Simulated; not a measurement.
# The 1T-PdTe2 bilayer (AA) under a gate, part 3 of 3

How does the 1T-PdTe2 bilayer (AA) take up charge from its gate?

Plane-wave DFT, PBE-D3(BJ), built-in PAW.

So far. Step 8 (Gated layer, added electrons -1×10¹³ per cm², start …): Against the uncharged case this takes -0.67 V.

## (9) Gated layer, added electrons -3×10¹³ per cm², start atoms

File input.yaml:

```yaml
crystal:
  lattice:
    - [4.002086028, 0.0, 0.0]
    - [-2.001043014, 3.4659081684, 0.0]
    - [0.0, 0.0, 46.3301631305]
  atoms:
    - { symbol: Te, position: [0.6666666667, 0.3333333333, 0.4144168443] }
    - { symbol: Pd, position: [0.0, 0.0, 0.4449006076] }
    - { symbol: Te, position: [0.3333333333, 0.6666666667, 0.4744100046] }
    - { symbol: Te, position: [0.6666666667, 0.3333333333, 0.5255899954] }
    - { symbol: Pd, position: [0.0, 0.0, 0.5550993924] }
    - { symbol: Te, position: [0.3333333333, 0.6666666667, 0.5855831557] }
  periodic: [true, true, false]
  symmetry: { detect: true }
total_charge: 0.041613
kpoints:
  mp_grid: { grid: [42, 42, 1] }
hamiltonian:
  xc: pbe
  dispersion: d3bj
scf:
  occupations: { method: fermi_dirac, width: 0.02585 }
  convergence: { dr2_threshold: 1.0e-10 }
output:
  forces: true
  eigenvalues: true
  write_potential: true
  write_density: true
  volumetric_format: npy
external_charges:
  - { charge: 0, barrier: 10, axis: 3, height: 30.63, sigma: 0.25 }
  - { charge: -0.041613, axis: 3, height: 32.13, sigma: 0.5 }
```

Run with:

```sh
> dft run input.yaml --threads 4 --pin off --max-ram 16384MiB --backend cpu --events-out ev --progress --plain --runs-dir out
```

Numbers of over 12 decimals in the logs are rounded to 6 here.

Log:

```text
[...]
Crystal: 6 atoms, lattice volume = 642.639 Å³
Basis set: ecut = 420 eV, 12647 PW (Γ), exchange–correlation on 54×54×640 points (8 copies of the dense FFT grid, shifted against one another)
Bands: 60, of which v1, the nominal top of the filled ones, is band 50 counted from 1 (49 counted from 0)
Symmetry: 6 space group operations
k-points: 169 of 1764 (time reversal used)
[...]
--- Band table (eV; the first three rows and the last of 169) ---
  k-point 0: bands = [... 46 lower, -6.1638, -5.5849, -5.5849, -4.7392, -4.3398, -4.3398, -3.7734, -3.7734, ... 6 higher]
  k-point 1: bands = [... 46 lower, -6.1733, -5.6158, -5.5900, -4.7168, -4.3747, -4.3484, -3.8109, -3.7752, ... 6 higher]
  k-point 2: bands = [... 46 lower, -6.2016, -5.7066, -5.6060, -4.7011, -4.4301, -4.3730, -3.9180, -3.7806, ... 6 higher]
  k-point 168: bands = [... 46 lower, -8.0340, -7.6137, -7.3886, -7.3693, -5.6076, -5.5958, -3.9984, -3.9894, ... 6 higher]
[key lines of the parts left out:]
SCF converged after 14 iterations
Free energy (F): -41869.484206 eV
Fermi energy:    -5.592376 eV
```

Wall time 9.4 min (4 threads of Arm Neoverse N1, shared host); peak memory 4 GiB.

Against the uncharged case this takes -2.02 V.

## (10) Gated layer, added electrons -6×10¹³ per cm²

input.yaml, the sections that differ from step 9:

```yaml
total_charge: 0.083225
kpoints:
  mp_grid: { grid: [42, 42, 1] }
  band_path:
    path: [[0, 0, 0], [0.5, 0, 0], [0.33333333, 0.33333333, 0], [0, 0, 0]]
    npoints: 16
output:
  forces: true
  eigenvalues: true
  dos: { projected: true, e_range: [-3, 3], de: 0.01 }
  write_potential: true
  write_density: true
  volumetric_format: npy
  elf: true
external_charges:
  - { charge: 0, barrier: 10, axis: 3, height: 30.63, sigma: 0.25 }
  - { charge: -0.083225, axis: 3, height: 32.13, sigma: 0.5 }
# crystal, hamiltonian, scf: as in step 9
```

Log:

```text
[...]
Crystal: 6 atoms, lattice volume = 642.639 Å³
Basis set: ecut = 420 eV, 12647 PW (Γ), exchange–correlation on 54×54×640 points (8 copies of the dense FFT grid, shifted against one another)
Bands: 60, of which v1, the nominal top of the filled ones, is band 50 counted from 1 (49 counted from 0)
Symmetry: 6 space group operations
k-points: 169 of 1764 (time reversal used)
[...]
--- Band table (eV; the first three rows and the last of 169) ---
  k-point 0: bands = [... 46 lower, -7.1855, -6.6044, -6.6044, -5.7443, -5.3583, -5.3583, -4.7929, -4.7929, ... 6 higher]
  k-point 1: bands = [... 46 lower, -7.1950, -6.6349, -6.6095, -5.7230, -5.3927, -5.3669, -4.8303, -4.7948, ... 6 higher]
  k-point 2: bands = [... 46 lower, -7.2233, -6.7243, -6.6255, -5.7120, -5.4451, -5.3914, -4.9372, -4.8001, ... 6 higher]
  k-point 168: bands = [... 46 lower, -9.0559, -8.6293, -8.4124, -8.3726, -6.6246, -6.6001, -5.0120, -4.9954, ... 6 higher]
[key lines of the parts left out:]
SCF converged after 14 iterations
Free energy (F): -41869.177871 eV
Fermi energy:    -6.620399 eV
```

It took 11 min on 4 threads; peak memory 4 GiB.

Against the uncharged case this takes -4.08 V.

## (11) Gated layer, added electrons -10×10¹³ per cm²

Changes to input.yaml since step 10:

```diff
@@ -14,3 +14,3 @@
   symmetry: { detect: true }
-total_charge: 0.083225
+total_charge: 0.138709
 kpoints:
@@ -36,2 +36,2 @@
   - { charge: 0, barrier: 10, axis: 3, height: 30.63, sigma: 0.25 }
-  - { charge: -0.083225, axis: 3, height: 32.13, sigma: 0.5 }
+  - { charge: -0.138709, axis: 3, height: 32.13, sigma: 0.5 }
```

Log:

```text
[...]
Crystal: 6 atoms, lattice volume = 642.639 Å³
Basis set: ecut = 420 eV, 12647 PW (Γ), exchange–correlation on 54×54×640 points (8 copies of the dense FFT grid, shifted against one another)
Bands: 60, of which v1, the nominal top of the filled ones, is band 50 counted from 1 (49 counted from 0)
Symmetry: 6 space group operations
k-points: 169 of 1764 (time reversal used)
[...]
--- Band table (eV; the first three rows and the last of 169) ---
  k-point 0: bands = [... 46 lower, -8.5703, -7.9858, -7.9858, -7.1076, -6.7384, -6.7384, -6.1735, -6.1735, ... 6 higher]
  k-point 1: bands = [... 46 lower, -8.5798, -8.0158, -7.9909, -7.0880, -6.7722, -6.7470, -6.2108, -6.1754, ... 6 higher]
  k-point 2: bands = [... 46 lower, -8.6081, -8.1032, -8.0070, -7.0828, -6.8208, -6.7714, -6.3174, -6.1808, ... 6 higher]
  k-point 168: bands = [... 46 lower, -10.4405, -10.0049, -9.7992, -9.7314, -8.0028, -7.9611, -6.3854, -6.3589, ... 6 higher]
[key lines of the parts left out:]
SCF converged after 14 iterations
Free energy (F): -41868.645135 eV
Fermi energy:    -8.013320 eV
```

The job ended after 11 min (4 threads; peak memory 4 GiB; 43 min of CPU time).

The density of states has structure finer than the step of the table below, so its rows give means over 0.2 eV, whole bins alone (the curve runs from -3 to 1.99 eV). Peaks (eV: height): -2.95: 10.7, -2.53: 9.28, -1.71: 9.66, 0.17: 8.38, 0.83: 10.1, 1.39: 8.87, 1.81: 10.8.

Density of states against energy, zero at the Fermi level; means over each step:

```csv
energy (eV),density of states (states/eV a cell)
-2.8,5.61
-2.6,6.32
-2.4,6.45
-2.2,4.89
-2.0,4.32
-1.8,6.15
-1.6,4.83
-1.4,3.75
-1.2,4.02
-1.0,4.64
-0.8,3.45
-0.6,2.54
-0.4,1.93
-0.2,2.40
0.0,2.67
0.2,4.57
0.4,3.96
0.6,2.54
0.8,5.30
1.0,2.69
1.2,3.06
1.4,5.43
1.6,4.22
1.8,7.20
```

Against the uncharged case this takes -6.86 V.

## (12) The series together

This step: plane-wave DFT, PBE-D3(BJ), built-in PAW; charging by gates.

The potential behind each gate is read from every run and counted from the uncharged case.

Voltage on the gate against the layer's Fermi level, from the uncharged case. The gate voltage by added electrons:

```csv
added electrons (10¹³ per cm²),gate voltage (V)
-10.00,-6.86
-6.00,-4.08
-3.00,-2.02
-1.00,-0.670
0.00,0
1.00,0.665
3.00,1.98
6.00,3.91
10.00,6.39
```

Charge step over voltage step between neighbouring densities. Total capacitance against added electrons:

```csv
added electrons (10¹³ per cm²),total capacitance (µF/cm²)
-8.00,2.30
-4.50,2.34
-2.00,2.37
-0.50,2.39
0.50,2.41
2.00,2.43
4.50,2.49
8.00,2.59
```

Work function of the face away from the gate. The work function of the far face by added electrons:

```csv
added electrons (1e13 /cm²),work function of the far face (eV)
-10.00,4.62
-6.00,4.62
-3.00,4.62
-1.00,4.62
0.00,4.62
1.00,4.62
3.00,4.62
6.00,4.62
10.00,4.63
```

By hand: 10¹³ electrons per cm² are 0.001 e/Å², which by Gauss's law end a field of 0.181 V/Å. At 10×10¹³ holes per cm² the field towards a gate is 1.810 V/Å, which over the 5 Å from the outer atoms would drop 9.05 V; the run needs 6.86 V.

## (13) Varying the input

This step: plane-wave DFT, PBE-D3(BJ), built-in PAW.

A run with a changed input: it repeats the earlier run at 1 × 10¹³ added electrons per cm² with scf.occupations.width from 0.02585 removed and scf.occupations.method from fermi_dirac to tetrahedron.

input.yaml, the sections that differ from step 11:

```yaml
total_charge: -0.013871
kpoints:
  mp_grid: { grid: [42, 42, 1] }
scf:
  occupations: { method: tetrahedron }
  convergence: { dr2_threshold: 1.0e-10 }
output:
  forces: true
  eigenvalues: true
  write_potential: true
  write_density: true
  volumetric_format: npy
external_charges:
  - { charge: 0, barrier: 10, axis: 3, height: 30.63, sigma: 0.25 }
  - { charge: 0.013871, axis: 3, height: 32.13, sigma: 0.5 }
# crystal, hamiltonian: as in step 11
```

Log:

```text
Warning: output.forces, output.stress, relax.cell or npt_langevin: where a Kohn–Sham band that disperses or a degenerate level is filled in part under the method tetrahedron, the forces or the stress that this run publishes need not agree with its energy (scf.occupations.method in the input reference, under Limitations); prefer a smearing scheme for the forces or the stress
[...]
Crystal: 6 atoms, lattice volume = 642.639 Å³
Basis set: ecut = 420 eV, 12647 PW (Γ), exchange–correlation on 54×54×640 points (8 copies of the dense FFT grid, shifted against one another)
Bands: 61, of which v1, the nominal top of the filled ones, is band 50 counted from 1 (49 counted from 0)
Symmetry: 6 space group operations
k-points: 169 of 1764 (time reversal used)
[...]
SCF iter   1: F=—  HF=-41876.078387 eV  |F-HF|=—  |Δ(HF+E_count)|=         —  Δρ=7.02e-2  dr2=4.73e1  ethr=3.10e-3  ⟨swp⟩=19.2  Hψ=78140  notcnv=0  defer=69
[...]
SCF iter  24: F=-41869.767833 eV  HF=-41869.767833 eV  |F-HF|=5.82e-11  |Δ(HF+E_count)|=  3.64e-10  Δρ=1.86e-8  dr2=1.19e-11  ethr=1.00e-12  ⟨swp⟩=7.9  Hψ=55453  notcnv=0
SCF 1 converged in 24 iterations: F = -41869.767833 eV  dr2 = 1.19e-11
[...]
SCF converged after 24 iterations
Stability not checked: this state was not tested for a lower state beside it, because cold or Methfessel-Paxton smearing, or corrected tetrahedra, fill the levels in a way that the test cannot read (fill_not_monotonic; see scf.lower_state_search)
[...]
Free energy (F): -41869.767833 eV
[...]
Internal energy: -41869.767833 eV  (E = F + TS)
E sigma→0 (E₀):  -41869.767833 eV
Fermi energy:    -4.243546 eV
[...]
--- Forces (eV/Å), atoms and charges each counted from 1 ---
  atom   1  Te     0.00000000    -0.00000000     0.01603994
  atom   2  Pd    -0.00000000    -0.00000000     0.00658451
  atom   3  Te    -0.00000000    -0.00000000    -0.01374599
  atom   4  Te     0.00000000     0.00000000     0.00896244
  atom   5  Pd     0.00000000     0.00000000    -0.00873419
  atom   6  Te    -0.00000000     0.00000000    -0.02800374
  external charge   1     0.00000000     0.00000000     0.02015110
  external charge   2     0.00000000     0.00000000    -0.00125387
  max |Σ_I F_I| component, the external charges' with the atoms': 2.02e-7 eV/Å
--- Band table (eV; the first three rows and the last of 169) ---
  k-point 0: bands = [... 46 lower, -4.8240, -4.2474, -4.2474, -3.4235, -3.0046, -3.0046, -2.4363, -2.4363, ... 7 higher]
  k-point 1: bands = [... 46 lower, -4.8335, -4.2788, -4.2526, -3.3993, -3.0403, -3.0132, -2.4739, -2.4381, ... 7 higher]
  k-point 2: bands = [... 46 lower, -4.8617, -4.3714, -4.2686, -3.3769, -3.1001, -3.0379, -2.5814, -2.4435, ... 7 higher]
  k-point 168: bands = [... 46 lower, -6.6952, -6.2811, -6.0546, -6.0471, -4.2802, -4.2751, -2.6717, -2.6697, ... 7 higher]
```

Run time: 10 min. Hardware: 4 threads; peak memory 4 GiB.

Numbers from this step:

```yaml
potential_beyond_the_upper_barrier_and_gate_less_the_barrier_from_the_fermi_level: 3.874 eV
```

```csv
quantity,this run,earlier run,difference
"potential beyond the upper barrier and gate, less the barrier, from the Fermi level (eV)",3.874,3.879,-0.0054
```

Nothing in the table moves by 0.01 in its unit. The run took 24 SCF cycles against 14.

## (14) The same run with other settings: basis.xc_grid = 1 and accuracy = "medium"

Another changed input: it repeats the earlier run at 1 × 10¹³ added electrons per cm² with basis.xc_grid to 1 and accuracy to medium.

Changes to input.yaml since step 13:

```diff
@@ -21,3 +21,3 @@
 scf:
-  occupations: { method: tetrahedron }
+  occupations: { method: fermi_dirac, width: 0.02585 }
   convergence: { dr2_threshold: 1.0e-10 }
@@ -32 +32,4 @@
   - { charge: 0.013871, axis: 3, height: 32.13, sigma: 0.5 }
+basis:
+  xc_grid: 1
+accuracy: medium
```

Log:

```text
[...]
Crystal: 6 atoms, lattice volume = 642.639 Å³
Basis set: ecut = 420 eV, 12647 PW (Γ)
Bands: 61, of which v1, the nominal top of the filled ones, is band 50 counted from 1 (49 counted from 0)
Symmetry: 6 space group operations
k-points: 169 of 1764 (time reversal used)
[...]
SCF iter   1: F=—  HF=-41876.078667 eV  |F-HF|=—  |Δ(HF+E_count)|=         —  Δρ=7.02e-2  dr2=4.73e1  ethr=3.10e-3  ⟨swp⟩=21.2  Hψ=81708  notcnv=0  defer=4
[...]
SCF iter  13: F=-41869.770933 eV  HF=-41869.770933 eV  |F-HF|=9.17e-10  |Δ(HF+E_count)|=  7.13e-10  Δρ=9.32e-8  dr2=9.54e-11  ethr=1.00e-12  ⟨swp⟩=27.8  Hψ=103917  notcnv=0
SCF 1 converged in 13 iterations: F = -41869.770933 eV  dr2 = 9.54e-11
[...]
SCF converged after 13 iterations
Free energy (F): -41869.770933 eV
[...]
Internal energy: -41869.764703 eV  (E = F + TS)
E sigma→0 (E₀):  -41869.767818 eV
Entropy (-TS):   -0.006231 eV (-1.038 meV/atom)
Fermi energy:    -4.249061 eV
[...]
--- Forces (eV/Å), atoms and charges each counted from 1 ---
  atom   1  Te     0.00000000    -0.00000000     0.00931367
  atom   2  Pd     0.00000000    -0.00000000     0.00443261
  atom   3  Te    -0.00000000    -0.00000000    -0.00720693
  atom   4  Te     0.00000000     0.00000000     0.00216100
  atom   5  Pd    -0.00000000     0.00000000    -0.00562125
  atom   6  Te    -0.00000000     0.00000000    -0.02193799
  external charge   1     0.00000000     0.00000000     0.02017746
  external charge   2     0.00000000     0.00000000    -0.00125387
  max |Σ_I F_I| component, the external charges' with the atoms': 6.47e-5 eV/Å
--- Band table (eV; the first three rows and the last of 169) ---
  k-point 0: bands = [... 46 lower, -4.8287, -4.2523, -4.2523, -3.4276, -3.0085, -3.0085, -2.4400, -2.4400, ... 7 higher]
  k-point 1: bands = [... 46 lower, -4.8382, -4.2836, -4.2574, -3.4034, -3.0441, -3.0171, -2.4777, -2.4419, ... 7 higher]
  k-point 2: bands = [... 46 lower, -4.8664, -4.3761, -4.2734, -3.3810, -3.1039, -3.0418, -2.5852, -2.4473, ... 7 higher]
  k-point 168: bands = [... 46 lower, -6.6975, -6.2858, -6.0574, -6.0499, -4.2836, -4.2783, -2.6752, -2.6732, ... 7 higher]
```

Wall time 9.3 min (4 threads); peak memory 4.1 GiB.

This step gave:

```
energy at zero smearing                                                             : -41869.7678 eV
potential beyond the upper barrier and gate, less the barrier, from the Fermi level : 3.879 eV
```

```csv
quantity,this run,earlier run,difference
"potential beyond the upper barrier and gate, less the barrier, from the Fermi level (eV)",3.879,3.879,0
```

Nothing in the table moves by 0.01 in its unit. The run took 13 SCF cycles against 14.

## (15) What came out

* gap with uncharged gates: none
* gate voltage at 10×10¹³ holes per cm²: -6.86 V
* gate voltage at 10×10¹³ electrons per cm²: +6.39 V
* total capacitance near 8×10¹³ holes per cm²: 2.30 µF/cm²

What this shows: Putting 10×10¹³ holes per cm² on the layer takes -6.86 V on the gate; how far the Fermi level moves against the bands is taken for single layers without spin and with an even electron count alone. Plates 5 Å apart would give 1.77 µF/cm² in vacuum; the computed total runs from 2.3 to 2.59 µF/cm². A value over that of the plates means that the screening charge has its centre outside the outer atoms; a low density of states works the other way. Few carriers sample few k-points, so the slopes at the lowest densities depend on the mesh and on the temperature. The gates are charged sheets behind model barriers, not atoms. The main runs have no spin polarisation; a magnetic state could lie lower and would change these results. Spin-orbit coupling is left out, which matters for the bands of elements this heavy. After relaxation neighbouring layers come as close as 2.4 Å along the normal, so they are bonded in part and no longer a van der Waals stack.

[Logs are printed without paths, hosts, clocks, repeated set-up lines and the standing remarks that a program may print on its own settings, such as how far it seeks lower states.]

[Hosts, paths, dates, database ids (printed as entryN), source tags and the programs' standing remarks are cut or masked in the printed files.]

[Maps of the electrostatic potential energy from the program leave out the sawtooth potential of an applied field or a dipole correction, so their vacuum need not be flat; planar profiles and work functions include it.]
